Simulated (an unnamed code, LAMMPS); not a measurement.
# Localised basis functions on 33Li2O-67Al2O3 (mol %) with crystalline order left by the classical run (65 atoms), part 2 of 2

Wanted: errors and times of a linear-scaling basis for 33Li2O-67Al2O3 (mol %) with crystalline order left by the classical run (65 atoms). A setting counts as converged where the r.m.s. difference of forces stays under 1 % of the r.m.s. force.

unnamed code; Kohn-Sham DFT, PBE, PAW (set soft_2), plane waves.

The cell: 10 Li, 20 Al and 35 O. The quench rate of 50 K/ps is orders of magnitude faster than experiment. The network of bonds at the start is that of the classical potential that made the cell. Sampling is at Γ alone, for a cell whose shortest periodic width is 8 Å.

So far. Step 12 (A changed input): The fault in the input: a moment without spin polarisation (crystal.atoms[0].spin = 2.0). The fix is to switch spin polarisation on, or take the moment out. Step 13 (With basis.ecutrho_ratio = 9): Forces differ from the reference by 0.008 meV/Å r.m.s., 9.0e-4 % of their size, well within a tolerance of 1 %.

## 15. What the reference run shows

The comparisons rest on this run, so its electronic structure is set out here.

Neighbours are counted within 2.49 Å (O-Al), 2.58 Å (O-Li).

Length of the force by element and coordination:

```tsv
element	coordination	atoms	mean length of the force (eV/Å)	spread	least	most
Al	all	20	1.59	0.743	0.420	3.43
Al	4	3	1.15	0.542	0.420	1.71
Al	6	17	1.66	0.748	0.600	3.43
Li	all	10	0.828	0.324	0.408	1.59
Li	4	1	0.700	0	0.700	0.700
Li	5	4	0.917	0.145	0.761	1.15
Li	6	5	0.782	0.425	0.408	1.59
O	all	35	1.24	0.575	0.362	2.85
O	4	12	1.32	0.445	0.618	2.15
O	5	18	1.32	0.648	0.362	2.85
O	6	5	0.759	0.242	0.419	1.03
```

Löwdin charges by element and coordination (they lack the spilled electrons, 0.040 e an atom on average):

```tsv
element	coordination	atoms	mean charge (e)	spread	least	most
Al	all	20	1.25	0.0434	1.18	1.37
Al	4	3	1.32	0.0496	1.25	1.37
Al	6	17	1.23	0.0255	1.18	1.28
Li	all	10	0.829	0.0148	0.806	0.857
Li	4	1	0.816	0	0.816	0.816
Li	5	4	0.831	0.0162	0.806	0.850
Li	6	5	0.83	0.0137	0.820	0.857
O	all	35	-0.874	0.0483	-1.01	-0.801
O	4	12	-0.861	0.0393	-0.935	-0.801
O	5	18	-0.882	0.0541	-1.01	-0.806
O	6	5	-0.874	0.038	-0.924	-0.810
```

States in the cell by windows of 1 eV, zero at the Fermi level; the larger projections on atomic orbitals stand beside the total:

```tsv
from (eV)	to (eV)	total	O p	Al p
-18	-10	0.0	0.0	0.0
-10	-9	1.4	1.0	0.1
-9	-8	19.6	14.5	1.4
-8	-7	28.1	21.6	3.6
-7	-6	28.4	22.7	3.5
-6	-5	27.3	23.3	2.4
-5	-4	42.1	39.0	1.6
-4	-3	42.9	41.0	0.7
-3	-2	20.1	19.6	0.2
-2	-1	0.1	0.1	0.0
-1	1	0.0	0.0	0.0
1	2	0.4	0.0	0.0
2	3	1.6	0.1	0.1
3	4	2.0	0.1	0.2
4	5	4.0	0.5	1.3
```

Between -26 and -18 eV lie 70 more states.

The stored curve holds about 280 of the 300 electrons; the rest, give or take the few that broadening carries across the Fermi level, lie in deeper levels below its range.

The levels nearest the highest filled one (over half full), pooled over k-points and spins:

```tsv
level less the highest filled one (eV)	occupation
-0.533	2
-0.504	2
-0.371	2
-0.298	2
-0.099	2
0	2
4.28	0
5.45	0
6.99	0
7.05	0
7.33	0
7.47	0
```

Valence density in the bc plane at fractional x = 0.088, with atoms of Li and Al and O within 0.2 Å of it. It is the smooth field of the valence electrons, not physical close to the nuclei.

Ten even steps from '_' (0.0 e/Å³) to '@' (7.0 e/Å³), each cell a mean:
```
==::________::==::..______..::--::________..--
..____________________________________________
______________________________________________
______________________....____________________
::..________......____::::____......________..
##++..____..--**==..________..==**--______..==
@@**..____..**@@**..________::##@@==..____..++
==--..____..==**==..________..==**--________::
..__________......____________......__________
______________________________________________
______________________________________________
______________________________________________
--::________..::..__________..::::__________::
%%++..______--##++..______..++##==..______..++
@@++..____..++@@##::______..++%%++..______..**
==::________::++==..________::==::__________::
______________....____________________________
____________________________________==--______
__________________________________..****______
____________________________________....______
::..________..--::__________::::..__________::
##==..____..==%%++..______..++##==..______..**
@@++..____..++@@**::______::**%%++..______::##
```
Columns run along b (8.3 Å), rows up along c (8.3 Å). Atoms in or near the plane, at fractional coordinates: Li at (0.81, 0.19), Al at (0.81, 0.52), Al at (0.83, 0.88), Al at (0.15, 0.20), Al at (0.16, 0.86), Al at (0.15, 0.54), O at (0.00, 0.02), O at (0.33, 0.36), O at (0.65, 0.03), O at (0.69, 0.71), O at (0.66, 0.37), O at (0.01, 0.72), O at (0.01, 0.38), O at (0.32, 0.03) and more.

Electrostatic potential energy in the bc plane at fractional x = 0.088, with atoms of Li and Al and O within 0.2 Å of it. With pseudopotentials it is smooth inside the atoms' cores, unlike the true potential.

Ten even steps from '_' (-38 eV) to '@' (12 eV), each cell a mean:
```
::++##****##++--==%%%%%%%%%%++--**##**++**##--
%%##********##%%@@@@%%%%%%@@@@%%%%**********%%
%%##**####++##@@@@@@%%####%%@@@@##++##%%****%%
%%##**####++##@@@@@@##++++##@@@@%%****##****%%
++****++****####%%@@##++++##@@%%####**++**####
__::**######--..--%%%%####%%##::..==%%%%%%%%::
__..**%%%%##..__..##@@@@@@@@++____::%%@@@@##::
::==########--..--%%@@@@@@@@##::..==%%%%@@%%++
%%##******######%%@@@@@@@@@@@@%%********##%%%%
%%****####**%%@@@@@@@@@@@@@@@@@@##******++##%%
%%****%%##++##@@@@@@@@@@@@@@@@@@****%%##++##%%
%%##********%%@@@@@@@@@@@@@@@@@@##**####++##%%
--++******####**##@@@@@@@@@@##++******++**%%++
__::##%%%%%%--..::**%%%%@@##::__::######%%##..
__::##%%%%%%::____++%%%%@@##::__::%%@@@@@@##..
--++######%%==::--##%%%%@@@@++--**@@@@@@@@@@++
%%##**++++**%%%%%%@@@@@@@@@@@@@@@@%%####%%@@@@
%%****####++##@@@@@@@@@@@@@@@@@@@@**====**%%@@
%%****####++##@@@@@@@@@@@@@@@@@@@@**----**%%@@
%%##++**++**%%@@@@@@@@@@@@@@@@@@@@##++++##@@@@
++**##****##**==**%%%%%%%%%%**++##@@%%%%%%%%**
__--##%%%%##::__..**%%%%%%**..__--%%@@@@@@**..
__::##%%%%##..__..**%%%%%%**..__::%%%%%%%%++__
```
Columns run along b (8.3 Å; values clipped at the 3rd and 97th percentile), rows up along c (8.3 Å). Atoms in or near the plane, at fractional coordinates: Li at (0.81, 0.19), Al at (0.81, 0.52), Al at (0.83, 0.88), Al at (0.15, 0.20), Al at (0.16, 0.86), Al at (0.15, 0.54), O at (0.00, 0.02), O at (0.33, 0.36), O at (0.65, 0.03), O at (0.69, 0.71), O at (0.66, 0.37), O at (0.01, 0.72), O at (0.01, 0.38), O at (0.32, 0.03) and more.

Mean Löwdin charges: Al +1.25, Li +0.83, O -0.87 e (they miss 0.87 % of the electrons, so they add up to more than the cell's charge).

## 16. Structure statistics

Bonds and neighbours are counted at the geometry of the runs.

Density 3.43 g/cm³, 8.715 Å³ an atom.

g(r), total and by pair (bins of 0.2 Å):

```tsv
r (Å)	total	O-O	O-Al	O-Li	Al-Al	Al-Li	Li-Li
1.60	0.04	0.00	0.12	0.00	0.00	0.00	0.00
1.80	2.06	0.00	5.28	1.70	0.00	0.00	1.28
2.00	2.08	0.00	4.04	4.47	0.00	0.00	0.00
2.20	0.43	0.00	0.48	1.48	0.00	0.25	0.00
2.40	0.28	0.24	0.17	0.69	0.00	0.20	0.77
2.60	1.05	2.79	0.00	0.00	0.16	1.95	1.92
2.80	1.98	4.14	0.00	0.00	4.00	3.92	1.17
3.00	1.08	1.94	0.04	0.29	2.02	2.54	1.05
3.20	0.75	0.30	0.56	0.94	1.77	1.33	1.30
3.40	1.19	0.13	2.17	1.78	0.99	0.59	0.00
3.60	0.93	0.28	1.62	1.45	0.26	0.36	0.71
3.80	0.39	0.81	0.07	0.22	0.53	0.47	0.00
4.00	0.49	0.76	0.12	0.44	0.63	0.70	1.39
```

Bonds by pair of elements; cutoffs follow the first minimum of g(r), held within bounds set by covalent radii, and pairs that aren't listed don't count as bonded:

```tsv
pair A-B	cutoff (Å)	bonds	mean length (Å)	spread (Å)	shortest (Å)	B about A	A about B
O-Al	2.49	114	1.92	0.14	1.70	3.26	5.7
O-Li	2.58	54	2.06	0.16	1.79	1.54	5.4
```

How many atoms have how many bonded neighbours:

```tsv
element	mean	4	5	6
Al	5.7	3	0	17
Li	5.4	1	4	5
O	4.8	12	18	5
```

Oxygen atoms by the number of network formers (Si, P, Ge, B, Al, As, Ga) bound to them:

```tsv
network formers bound to O	O atoms	per cent
0	0	0
1	0	0
2	4	11.4
3	20	57.1
4	9	25.7
5	2	5.7
```

Network units: each former by its oxygen neighbours and how many of them bridge to another former:

```tsv
former	O neighbours	bridging O	atoms
Al	4	4	3
Al	6	6	17
```

For some of the pairs, g(r) has its first main peak near 2.8 Å (O-O), 1.9 Å (O-Al), 2.0 Å (O-Li), 2.8 Å (Al-Al) and 2.8 Å (Al-Li). Counting bonds as in the table, 85 % of Al atoms have 6, 50 % of Li atoms have 6 and 51 % of O atoms have 5 bonded neighbours. 11 % of the oxygens bridge two formers (Al) and 0 % are non-bridging; 57 % join three; 26 % join four; 6 % join five. The commonest Al unit has 6 oxygens, 6 of them shared with other formers (17 of 20 atoms).

A closer look about O43, which has 6 bonded neighbours where the commonest count for O is 5: 18 atoms, nearest first, numbered in the order of the input, with positions taken from that point.

```tsv
atom	x	y	z	distance (Å)	bonds	Löwdin charge (e)	Fx	Fy	Fz (eV/Å)
O43	0.00	0.00	0.00	0.00	6	-0.86	0.85	0.23	0.54
Al22	-0.01	-1.26	1.40	1.89	6	1.19	-0.12	0.13	0.57
Al11	-0.15	1.38	-1.41	1.98	6	1.25	1.35	1.21	1.61
Li2	-0.16	-1.38	-1.43	1.99	6	0.82	0.06	0.38	0.12
Li5	0.06	1.42	1.54	2.10	6	0.82	-0.65	0.08	-0.26
Al14	2.18	0.04	0.10	2.19	6	1.20	0.90	-0.03	-0.48
Al17	-2.22	0.10	0.14	2.23	6	1.22	-0.69	-1.90	1.19
O36	-1.86	1.39	-1.00	2.53	4	-0.90	-1.07	0.81	-1.19
O59	-1.89	-1.27	1.42	2.68	4	-0.85	-0.03	0.41	-0.74
O47	0.05	0.19	-2.68	2.69	5	-0.87	0.56	-0.68	-0.74
O46	1.96	-1.39	1.34	2.75	5	-0.87	-0.26	0.75	-0.79
O49	2.23	-1.07	-1.32	2.80	5	-0.90	-0.76	-0.40	0.01
O54	1.98	1.57	-1.22	2.81	5	-0.81	-0.52	-2.54	-0.47
O38	0.01	0.03	2.81	2.81	5	-0.97	0.79	0.29	-1.35
O51	0.00	-2.83	0.00	2.83	6	-0.92	-0.16	0.31	0.22
O39	2.09	1.47	1.31	2.87	6	-0.89	0.56	0.06	0.72
O42	-2.26	-1.25	-1.28	2.88	5	-0.89	0.49	-0.71	-1.01
O60	-0.09	2.89	0.01	2.89	6	-0.81	0.41	0.27	-0.19
```

The column of bonds counts only the pairs O-Al within 2.49 Å, O-Li within 2.58 Å; other neighbours, such as metal atoms beside each other in a compound, aren't counted, and periodic images can show an atom twice.

## 17. Results

```
free energy per atom                             : -503.7347 eV/atom
pressure                                         : 7.281 GPa
r.m.s. force component                           : 0.8297 eV/Å
gap (highest filled to lowest empty level) : 4.283 eV
wall time of the 9 DFT runs                      : 27 min
```

What this shows: Against plane waves at 420 eV, the forces differ by 0.78 meV/Å (0.094 %) with support functions medium. At 65 atoms the fastest of the runs at a preset level, support functions low, takes roughly 11 times the time of plane waves (whose run also made extra analyses, so the like-for-like ratio is larger), in 11 SCF cycles against 9. Differences between support functions and plane waves include what basis error the plane-wave run still has. The force difference hardly changes among these support-function runs, which points to the basis of the plane-wave reference as its main source. As the radius goes from 3.19 to 3.95 Å, the force difference goes from 0.79 to 0.78 meV/Å, and the time from 1.7 min to 3.4 min.

The highest filled and lowest empty levels differ by 4.28 eV (at Γ alone); a semilocal functional tends to put such gaps too low. In a disordered cell it changes from sample to sample, and tail or defect levels can set it. Counting bonds as in the table, 85 % of Al atoms have 6, 50 % of Li atoms have 6 and 51 % of O atoms have 5 bonded neighbours. 11 % of the oxygens bridge two formers (Al) and 0 % are non-bridging; 57 % join three; 26 % join four; 6 % join five.

Caveats: The force components of 0.83 eV/Å r.m.s. reflect the temperature of the frame as well as the gap between the generating potential and DFT. The stress is far from hydrostatic: its diagonal is 0.2, 10.3, 11.3 GPa, compression counted positive. The pressure of 7.3 GPa is that of one thermal frame, in which the classical model's bond lengths enter as well as the volume, without the kinetic term.

Wall times in the study that this comes from, which may hold more runs than are used here (Li2Al4O7, 65 atoms), on shared hosts:

| program | run | level | k-mesh | cutoff | hardware | runs | wall time |
| --- | --- | --- | --- | --- | --- | --- | --- |
| unnamed code | SCF and DOS | PBE | 1×1×1 | 420 eV | 4 threads of Arm Neoverse N1 | 2 | 8.9 to 11 s each |
| unnamed code | SCF | PBE, low-accuracy support functions | 1×1×1 | 420 eV | 4 threads of Arm Neoverse N1 | 1 | 1.7 min |
| unnamed code | SCF | PBE, medium-accuracy support functions | 1×1×1 | 464 eV | 4 threads of Arm Neoverse N1 | 5 | 1.7 to 3.4 min each |
| unnamed code | SCF | PBE, high-accuracy support functions | 1×1×1 | 631 eV | 4 threads of Arm Neoverse N1 | 1 | 13 min |

[Logs are printed without paths, hosts, clocks, repeated set-up lines and the standing remarks that a program may print on its own settings, such as how far it seeks lower states.]

[Hosts, paths, dates, database ids (printed as entryN), source tags and the programs' standing remarks are cut or masked in the printed files.]
